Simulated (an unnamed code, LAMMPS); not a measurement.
# Amorphous ZrO2 at 4.47 g/cm^3 (84 atoms): geometry optimisation, part 3 of 4

Aim: bring amorphous ZrO2 at 4.47 g/cm^3 (84 atoms) to a nearby minimum of the energy and see what moves.

unnamed code; Kohn-Sham DFT, PBE, PAW (set soft_2), plane waves.

The cell: 28 Zr and 56 O. The quench rate of 50 K/ps far exceeds what a furnace or splat quench reaches. The starting topology of bonds comes from the classical model. Only the Γ point is sampled in the main run, in a cell whose shortest periodic width is 11 Å.

So far. Step 4 (Relaxation): The relaxation changed the energy by -39.5 meV/atom, and atoms moved by 0.30 Å r.m.s., 0.74 Å at most.

## (6) Single point at the relaxed geometry

The electronic structure is read at the final geometry, in a run of its own.

input.yaml

```yaml
crystal:
  lattice:
    - [10.8609, 0.0, 0.0]
    - [0.0, 10.8609, 0.0]
    - [0.0, 0.0, 10.8609]
  atoms:
    - { symbol: Zr, position: [0.06568, 0.17372, 0.42291] }
    - { symbol: Zr, position: [0.83956, 0.38479, 0.18985] }
    - { symbol: Zr, position: [0.57579, 0.50386, 0.62726] }
    - { symbol: Zr, position: [0.55134, 0.84719, 0.57751] }
    - { symbol: Zr, position: [0.84769, 0.93244, 0.5476] }
    - { symbol: Zr, position: [0.19766, 0.91694, 0.0863] }
    - { symbol: Zr, position: [0.47431, 0.54243, 0.1941] }
    - { symbol: Zr, position: [0.35135, 0.31347, 0.41697] }
    - { symbol: Zr, position: [0.65136, 0.12855, 0.0853] }
    - { symbol: Zr, position: [0.4087, 0.33664, 0.90959] }
    - { symbol: Zr, position: [0.14489, 0.61765, 0.28506] }
    - { symbol: Zr, position: [0.7491, 0.64063, 0.36686] }
    - { symbol: Zr, position: [0.92561, 0.00755, 0.87788] }
    - { symbol: Zr, position: [0.95372, 0.72139, 0.02822] }
    - { symbol: Zr, position: [0.66263, 0.80082, 0.01786] }
    - { symbol: Zr, position: [0.16137, 0.18678, 0.71667] }
    - { symbol: Zr, position: [0.93637, 0.91938, 0.26565] }
    - { symbol: Zr, position: [0.15292, 0.55534, 0.58771] }
    - { symbol: Zr, position: [0.4869, 0.87611, 0.29093] }
    - { symbol: Zr, position: [0.87782, 0.3757, 0.52977] }
    - { symbol: Zr, position: [0.1389, 0.21252, 0.10649] }
    - { symbol: Zr, position: [0.14618, 0.50799, 0.91814] }
    - { symbol: Zr, position: [0.86787, 0.68604, 0.72979] }
    - { symbol: Zr, position: [0.66445, 0.51044, 0.93045] }
    - { symbol: Zr, position: [0.66496, 0.15069, 0.40403] }
    - { symbol: Zr, position: [0.3889, 0.73165, 0.81224] }
    - { symbol: Zr, position: [0.15588, 0.8603, 0.57185] }
    - { symbol: Zr, position: [0.40966, 0.02619, 0.89485] }
    - { symbol: O, position: [0.26827, 0.08175, 0.02618] }
    - { symbol: O, position: [0.7197, 0.23505, 0.23281] }
    - { symbol: O, position: [0.08402, 0.58468, 0.08588] }
    - { symbol: O, position: [0.06079, 0.04374, 0.16372] }
    - { symbol: O, position: [0.53276, 0.41824, 0.79216] }
    - { symbol: O, position: [0.50557, 0.19759, 0.98177] }
    - { symbol: O, position: [0.43831, 0.43017, 0.53505] }
    - { symbol: O, position: [0.56737, 0.96758, 0.9873] }
    - { symbol: O, position: [0.0684, 0.97982, 0.44484] }
    - { symbol: O, position: [0.18503, 0.23278, 0.28463] }
    - { symbol: O, position: [0.5974, 0.75337, 0.40617] }
    - { symbol: O, position: [0.3998, 0.3952, 0.26054] }
    - { symbol: O, position: [0.31423, 0.63678, 0.23984] }
    - { symbol: O, position: [0.30218, 0.59155, 0.90172] }
    - { symbol: O, position: [0.6469, 0.52705, 0.25855] }
    - { symbol: O, position: [0.86383, 0.80138, 0.39083] }
    - { symbol: O, position: [0.60056, 0.02072, 0.23963] }
    - { symbol: O, position: [0.55847, 0.69237, 0.90622] }
    - { symbol: O, position: [0.48822, 0.19343, 0.41186] }
    - { symbol: O, position: [0.41288, 0.89094, 0.46677] }
    - { symbol: O, position: [0.99822, 0.62152, 0.86238] }
    - { symbol: O, position: [0.746, 0.3769, 0.02594] }
    - { symbol: O, position: [0.18159, 0.01019, 0.68195] }
    - { symbol: O, position: [0.22038, 0.21482, 0.52519] }
    - { symbol: O, position: [0.3258, 0.89977, 0.21204] }
    - { symbol: O, position: [0.74365, 0.78817, 0.62309] }
    - { symbol: O, position: [0.04649, 0.8748, 0.96262] }
    - { symbol: O, position: [0.77402, 0.63299, 0.02365] }
    - { symbol: O, position: [0.2336, 0.34974, 0.99283] }
    - { symbol: O, position: [0.96859, 0.54137, 0.60303] }
    - { symbol: O, position: [0.66234, 0.99496, 0.52116] }
    - { symbol: O, position: [0.72994, 0.52578, 0.51037] }
    - { symbol: O, position: [0.24292, 0.7137, 0.67444] }
    - { symbol: O, position: [0.99974, 0.24687, 0.59431] }
    - { symbol: O, position: [0.05329, 0.1466, 0.86655] }
    - { symbol: O, position: [0.31842, 0.86282, 0.93647] }
    - { symbol: O, position: [0.46064, 0.90846, 0.74517] }
    - { symbol: O, position: [0.93439, 0.31229, 0.36902] }
    - { symbol: O, position: [0.83078, 0.81236, 0.87531] }
    - { symbol: O, position: [0.79894, 0.07916, 0.99403] }
    - { symbol: O, position: [0.33838, 0.1903, 0.80091] }
    - { symbol: O, position: [0.89392, 0.54775, 0.27834] }
    - { symbol: O, position: [0.18262, 0.47611, 0.42454] }
    - { symbol: O, position: [0.5543, 0.75009, 0.15982] }
    - { symbol: O, position: [0.9893, 0.31732, 0.1104] }
    - { symbol: O, position: [0.85838, 0.05522, 0.38449] }
    - { symbol: O, position: [0.87274, 0.02308, 0.70597] }
    - { symbol: O, position: [0.82876, 0.84662, 0.13096] }
    - { symbol: O, position: [0.99005, 0.81059, 0.63653] }
    - { symbol: O, position: [0.49801, 0.46594, 0.02656] }
    - { symbol: O, position: [0.74113, 0.54476, 0.75967] }
    - { symbol: O, position: [0.14016, 0.71038, 0.4478] }
    - { symbol: O, position: [0.50149, 0.67, 0.65732] }
    - { symbol: O, position: [0.72388, 0.27666, 0.52843] }
    - { symbol: O, position: [0.17122, 0.4316, 0.73789] }
    - { symbol: O, position: [0.06905, 0.79279, 0.19934] }
kpoints:
  mp_grid: { grid: [1, 1, 1] }
hamiltonian:
  xc: pbe
scf:
  occupations: { method: fermi_dirac, width: 0.025 }
output:
  forces: true
  stress: true
  populations: true
  dos:
    method: { smearing: { sigma: 0.08 } }
    de: 0.05
    projected: { site_lists: { O: [O], Zr: [Zr] } }
  eigenvalues: true
  write_density: true
  write_potential: true
  volumetric_format: npy
```

Launch:

```sh
$ dft run input.yaml --threads 4 --pin off --max-ram 8192MiB --backend cpu --events-out ev --progress --plain --runs-dir out
```

Numbers of over 12 decimals in the logs are rounded to 6 here.

Output:

```text
[...]
Crystal: 84 atoms, lattice volume = 1281.143 Å³
Basis set: ecut = 420 eV, 25173 PW (Γ), exchange–correlation on 150×150×150 points (8 copies of the dense FFT grid, shifted against one another)
Bands: 420, of which v1, the nominal top of the filled ones, is band 336 counted from 1 (335 counted from 0)
Symmetry: 1 space group operations
[...]
k-points: 1
[...]
SCF iter   1: F=—  HF=-149056.031763 eV  |F-HF|=—  |Δ(HF+E_count)|=         —  Δρ=3.47e-3  dr2=1.17e-1  ethr=1.77e-3  ⟨swp⟩=5.0  Hψ=1533  notcnv=0  defer=45
[...]
SCF iter   9: F=-149056.026307 eV  HF=-149056.026307 eV  |F-HF|=7.25e-8  |Δ(HF+E_count)|=   1.77e-8  Δρ=2.54e-6  dr2=9.68e-8  ethr=1.49e-11  ⟨swp⟩=15.0  Hψ=3409  notcnv=0
SCF 1 converged in 9 iterations: F = -149056.026307 eV  dr2 = 9.68e-8
[...]
SCF converged after 9 iterations
Free energy (F): -149056.026307 eV
[...]
Internal energy: -149056.026307 eV  (E = F + TS)
E sigma→0 (E₀):  -149056.026307 eV
Fermi energy:    8.394021 eV
[...]
--- Forces (eV/Å), atoms counted from 1 ---
  atom   1  Zr    -0.00822764    -0.00827463    -0.00639477
  atom   2  Zr    -0.00637709    -0.00918073    -0.00170909
  atom   3  Zr    -0.00718190     0.00556066    -0.00244341
  atom   4  Zr    -0.00149454     0.00147825     0.00404584
  atom   5  Zr     0.00384402    -0.00413396     0.01218268
  atom   6  Zr    -0.00144944    -0.00010633     0.00609370
  atom   7  Zr     0.00253792     0.01500264    -0.01330995
  atom   8  Zr     0.00012732    -0.00411321     0.01374122
  atom   9  Zr     0.00412505    -0.00469657    -0.00104944
  atom  10  Zr    -0.00154852     0.00156173    -0.00333053
  atom  11  Zr     0.01077081    -0.00117810     0.00798539
  atom  12  Zr    -0.01198113     0.00449971    -0.00388501
  atom  13  Zr    -0.00201340    -0.00465537    -0.01033627
  atom  14  Zr     0.00603575    -0.00101605    -0.00216726
[...]
atom  83  O      0.00279584    -0.00198690     0.00003325
  atom  84  O     -0.00095514     0.00310503     0.00139087
  max |Σ_I F_I| component: 5.75e-5 eV/Å
--- Stress (GPa, compression-positive) ---
       -6.488215       0.100169       0.124356
        0.100169      -5.654934      -0.544650
        0.124356      -0.544650      -5.238904
  P = ⅓ Tr σ = -5.7940 GPa (-57.940 kbar)
--- Band table (eV) ---
[...]
--- Löwdin populations: 84 sites ---
  site symbol       q [e]
     0     Zr     10.5251
     1     Zr     10.5066
     2     Zr     10.5094
[...]
83      O      6.7120
  spilling = 0.004454 (of n_electrons = 672.000000)
```

Elapsed: 13 s, on 4 threads of Intel Xeon at 2.60GHz (Ice Lake), shared host; peak memory 1.8 GiB; 50 s of CPU time.

Numbers from this run:

```
free energy                                      : -149056.0263 eV
free energy per atom                             : -1774.4765 eV/atom
SCF cycles                                       : 9
pressure                                         : -5.794 GPa
r.m.s. force component                           : 0.00517 eV/Å
longest force                                    : 0.02022 eV/Å
Fermi energy                                     : 8.394 eV
gap (highest filled to lowest empty level) : 3.741 eV
spilling of the projection                       : 0.004454
```

Löwdin charges by element and coordination (they lack the spilled electrons, 0.036 e an atom on average):

```
element  coordination  atoms  mean charge (e)  spread   least    most
      O           all     56           -0.683  0.0375  -0.781  -0.615
      O             2     13           -0.637  0.0192  -0.667  -0.615
      O             3     39           -0.694  0.0281  -0.781  -0.642
      O             4      4           -0.732  0.0139  -0.747  -0.712
     Zr           all     28             1.47  0.0259    1.43    1.52
     Zr             5     11             1.48  0.0213    1.45    1.51
     Zr             6     15             1.48  0.0244    1.43    1.52
     Zr             7      2             1.43  0.0012    1.43    1.43
```

Density of states as counts of states in windows of 1 eV (from the Fermi level), total and the larger projections:

```
from (eV)  to (eV)  total   O p  Zr d   O s
      -18      -17   73.5   0.1   6.5  60.9
      -17      -16   13.3   0.0   0.9  11.2
      -16       -7    0.0   0.0   0.0   0.0
       -7       -6    3.4   2.3   0.9   0.0
       -6       -5   70.0  48.7  18.1   0.3
       -5       -4   82.9  62.2  17.1   0.5
       -4       -3   84.9  71.6   9.8   0.6
       -3       -2   88.5  81.4   4.9   0.3
       -2       -1    6.3   6.0   0.2   0.0
       -1        1    0.0   0.0   0.0   0.0
        1        2    4.3   0.4   3.7   0.0
        2        3   63.9   6.5  53.4   1.0
        3        4   73.1  11.1  55.8   1.6
```

Between -26 and -18 eV lie 25 more states.

The stored curve holds about 448 of the 672 electrons; the rest, give or take the few that broadening carries across the Fermi level, lie in deeper levels below its range.

The levels nearest the highest filled one (over half full), pooled over k-points and spins:

```
level less the highest filled one (eV)  occupation
                                -0.180           2
                                -0.142           2
                                -0.126           2
                                -0.102           2
                               -0.0667           2
                                     0           2
                                  3.74           0
                                  3.83           0
                                  3.92           0
                                  4.01           0
                                  4.03           0
                                  4.05           0
```

Electrostatic potential energy in the bc plane at fractional x = 0.153, with atoms of Zr and O within 0.2 Å of it. With pseudopotentials it is smooth inside the atoms' cores, unlike the true potential.

Ten even steps from '_' (-61 eV) to '@' (13 eV), each cell a mean:
```
@@@@@@@@@@@@@@@@@@@@@@@@%%##==::::==##%%@@@@@@@@@@@@@@@@@@@@@@
@@@@@@@@@@@@@@@@@@@@@@@@%%**..____..**%%@@@@@@@@@@@@@@@@@@@@@@
@@@@@@@@@@@@@@@@@@@@@@@@%%**::____::**%%@@@@@@@@@@@@@@@@@@@@@@
@@@@@@@@@@@@@@@@@@@@@@@@@@%%**++++**%%@@@@@@@@@@@@@@@@@@@@@@@@
@@@@@@%%##****##%%@@@@@@@@##%%%%%%%%@@@@@@@@@@@@@@@@@@@@@@@@@@
@@@@@@##==....--##%%@@@@++--==%%@@@@@@@@@@@@@@@@@@@@@@@@@@@@@@
++**%%**..____..++%%@@@@++--==##@@@@@@@@@@@@@@@@@@@@@@@@@@@@##
--==####--..__--**%%@@@@%%####%%##**##%%@@@@@@@@@@%%%%%%%%%%++
**##@@%%##****##%%@@@@@@@@@@%%**::..::**%%@@@@@@%%++--==**%%##
@@@@@@@@@@%%%%@@@@@@@@@@@@@@##--______--##@@@@%%**::____::**%%
@@@@@@@@@@@@%%%%@@@@@@@@@@@@%%++..__..++%%@@@@%%**..____::**%%
@@@@@@@@@@%%%%%%@@@@@@@@@@@@%%##**++**##%%%%##%%##++----++%%@@
@@@@@@%%%%##%%%%@@@@@@@@@@@@****%%%%%%@@##==--++%%%%####%%@@@@
@@@@@@%%##**##%%@@@@@@@@@@##====**@@@@@@##==--++%%@@@@@@@@@@@@
@@@@@@%%######%%@@@@@@@@@@%%****##%%%%##%%####%%@@@@@@@@@@@@@@
@@@@@@@@%%%%%%##%%@@@@@@@@@@@@@@%%**==--==##%%@@@@@@@@@@@@@@@@
@@@@@@@@@@%%++==++@@@@@@@@@@@@@@##--______==%%@@@@@@@@@@@@@@@@
@@@@@@@@@@%%**==**@@@@@@@@@@@@%%##==______==%%@@@@@@@@@@@@@@@@
@@@@@@@@@@%%%%##%%@@@@@@@@@@@@@@%%##==--++##%%@@@@@@@@@@@@@@@@
@@@@@@@@%%**++++##%%@@@@@@@@@@@@@@%%%%%%%%@@@@@@@@@@@@%%%%%%%%
%%@@@@%%**::____--##%%@@@@@@@@@@@@@@@@@@@@@@@@@@@@%%##++====**
%%@@@@%%++..____::**%%@@@@@@@@@@@@@@%%@@@@@@@@@@@@%%**::....++
%%@@@@%%##==::::++%%@@@@@@@@@@@@@@@@@@@@@@@@@@@@@@%%##==::--++
%%@@@@@@%%%%####%%@@@@@@@@%%%%####%%@@@@@@@@@@@@@@@@%%##**##%%
```
Columns run along b (10.9 Å; values clipped at the 3rd and 97th percentile), rows up along c (10.9 Å). Atoms in or near the plane, at fractional coordinates: Zr at (0.62, 0.29), Zr at (0.19, 0.72), Zr at (0.56, 0.59), Zr at (0.21, 0.11), Zr at (0.51, 0.92), Zr at (0.86, 0.57), O at (0.71, 0.45), O at (0.43, 0.74).

Valence density in the bc plane at fractional x = 0.153, with atoms of Zr and O within 0.2 Å of it. It is the smooth field of the valence electrons, not physical close to the nuclei.

Ten even steps from '0' (0.0 e/Å³) to '9' (5.5 e/Å³), each cell a mean:
```
0000000000000025530000000000000
0000000000000156651000000000000
0000000000000146641000000000000
0000000000000012210000000000000
0000011000001211000000000000000
0000355310014862000000000000000
4311566620015972000000000000002
8621366410001221110000000000015
3210011100000002454100000233212
0000000000000003666300001566410
0000001100000002566200001566510
0000011100000001221011211244200
0000011100000133200027951000000
0000011000000277300027951000000
0000000000000144200012210000000
0000001210000000013431000000000
0000014741000000036663000000000
0000014641000000036663000000000
0000001210000000013321000000000
0000012210000000000000000000000
0000156640000000000000000002321
0000256651000000011100000014652
0000034420000000011000000013541
0000000000000000100000000001110
```
Columns run along b (10.9 Å), rows up along c (10.9 Å). Atoms in or near the plane, at fractional coordinates: Zr at (0.62, 0.29), Zr at (0.19, 0.72), Zr at (0.56, 0.59), Zr at (0.21, 0.11), Zr at (0.51, 0.92), Zr at (0.86, 0.57), O at (0.71, 0.45), O at (0.43, 0.74).

Mean Löwdin charges: O -0.68, Zr +1.47 e (they miss 0.45 % of the electrons, so they add up to more than the cell's charge). The largest share in the top eV of filled states is O p (94 % of the projected weight), and in the lowest eV of empty states Zr d (86 % of the projected weight).

The surroundings of O73, which has 2 bonded neighbours where the commonest count for O is 3, nearest first, numbered as they follow in the input and with coordinates relative to it.

```
atom      x      y      z  distance (Å)  bonds  Löwdin charge (e)
 O73   0.00   0.00   0.00          0.00      2              -0.63
 Zr2  -1.63   0.73   0.86          1.98      6               1.49
Zr21   1.62  -1.14  -0.04          1.98      6               1.48
 O50  -2.64   0.65  -0.92          2.87      2              -0.67
 O66  -0.60  -0.05   2.81          2.87      3              -0.64
 O57   2.65   0.35  -1.28          2.97      3              -0.72
 O38   2.13  -0.92   1.89          2.99      3              -0.67
 O31   1.03   2.90  -0.27          3.09      3              -0.72
 O32   0.78  -2.97   0.58          3.13      3              -0.72
```

The column of bonds counts only the pairs O-Zr within 2.88 Å; other neighbours, such as metal atoms beside each other in a compound, aren't counted, and periodic images can show an atom twice.

## (7) K-mesh 2×2×2

Large cells are often run on few k-points; this run checks whether the reference had enough.

input.yaml: that of step 6 with these lines changed.

```diff
@@ -8,3 +8,3 @@
 kpoints:
-  mp_grid: { grid: [1, 1, 1] }
+  mp_grid: { grid: [2, 2, 2] }
 hamiltonian:
@@ -22,4 +22 @@
   eigenvalues: true
-  write_density: true
-  write_potential: true
-  volumetric_format: npy
```

Output:

```text
[...]
Crystal: 84 atoms, lattice volume = 1281.143 Å³
Basis set: ecut = 420 eV, 25173 PW (Γ), exchange–correlation on 150×150×150 points (8 copies of the dense FFT grid, shifted against one another)
Bands: 420, of which v1, the nominal top of the filled ones, is band 336 counted from 1 (335 counted from 0)
Symmetry: 1 space group operations
[...]
k-points: 8
[...]
SCF iter   1: F=—  HF=-149056.096194 eV  |F-HF|=—  |Δ(HF+E_count)|=         —  Δρ=3.45e-3  dr2=1.15e-1  ethr=1.77e-3  ⟨swp⟩=5.0  Hψ=12446  notcnv=0  defer=320
[...]
SCF iter   8: F=—  HF=-149056.090725 eV  |F-HF|=—  |Δ(HF+E_count)|=   3.58e-6  Δρ=1.47e-5  dr2=2.60e-6  ethr=5.80e-10  ⟨swp⟩=2.0  Hψ=4614  notcnv=0  defer=614
SCF iter   9: F=-149056.090725 eV  HF=-149056.090725 eV  |F-HF|=7.55e-8  |Δ(HF+E_count)|=   1.67e-8  Δρ=2.50e-6  dr2=9.46e-8  ethr=1.49e-11  ⟨swp⟩=11.0  Hψ=17386  notcnv=0
SCF 1 converged in 9 iterations: F = -149056.090725 eV  dr2 = 9.46e-8
[...]
SCF converged after 9 iterations
Free energy (F): -149056.090725 eV
[...]
Internal energy: -149056.090725 eV  (E = F + TS)
E sigma→0 (E₀):  -149056.090725 eV
Fermi energy:    8.402784 eV
[...]
Σ components = -149056.090725   (vs F -149056.090725, Δ=0.00e0)
--- Forces (eV/Å), atoms counted from 1 ---
  atom   1  Zr    -0.02526407     0.00133361    -0.02029339
  atom   2  Zr    -0.02017491     0.00889533     0.00296325
  atom   3  Zr    -0.00288260     0.01169837     0.00640598
  atom   4  Zr     0.01056764    -0.00136126     0.00604733
[...]
atom  84  O      0.00026634     0.00090174     0.00729994
  max |Σ_I F_I| component: 5.50e-5 eV/Å
--- Stress (GPa, compression-positive) ---
       -6.493986       0.098026       0.126800
        0.098026      -5.650925      -0.544169
        0.126800      -0.544169      -5.259863
  P = ⅓ Tr σ = -5.8016 GPa (-58.016 kbar)
--- Band table (eV; the first three rows and the last of 8) ---
[...]
--- Löwdin populations: 84 sites ---
  site symbol       q [e]
     0     Zr     10.5238
     1     Zr     10.5075
     2     Zr     10.5094
[...]
83      O      6.7122
  spilling = 0.004466 (of n_electrons = 672.000000)
```

Wall time 2.2 min (4 threads); peak memory 6.3 GiB.

The program notes that it cut back its work space to fit the memory limit.

Geometry and reference: those of the single point at the relaxed geometry.

Forces differ from those of the single point at the relaxed geometry by 13 meV/Å r.m.s.; the energy by -0.77 meV/atom and the gap by -0.035 eV. It took 2.2 min and 9 cycles; the reference's time can't be set against it, since the two runs asked for unlike analyses.

(Continued in part 4 of 4.)

[Logs are printed without paths, hosts, clocks, repeated set-up lines and the standing remarks that a program may print on its own settings, such as how far it seeks lower states.]

[Hosts, paths, dates, database ids (printed as entryN), source tags and the programs' standing remarks are cut or masked in the printed files.]
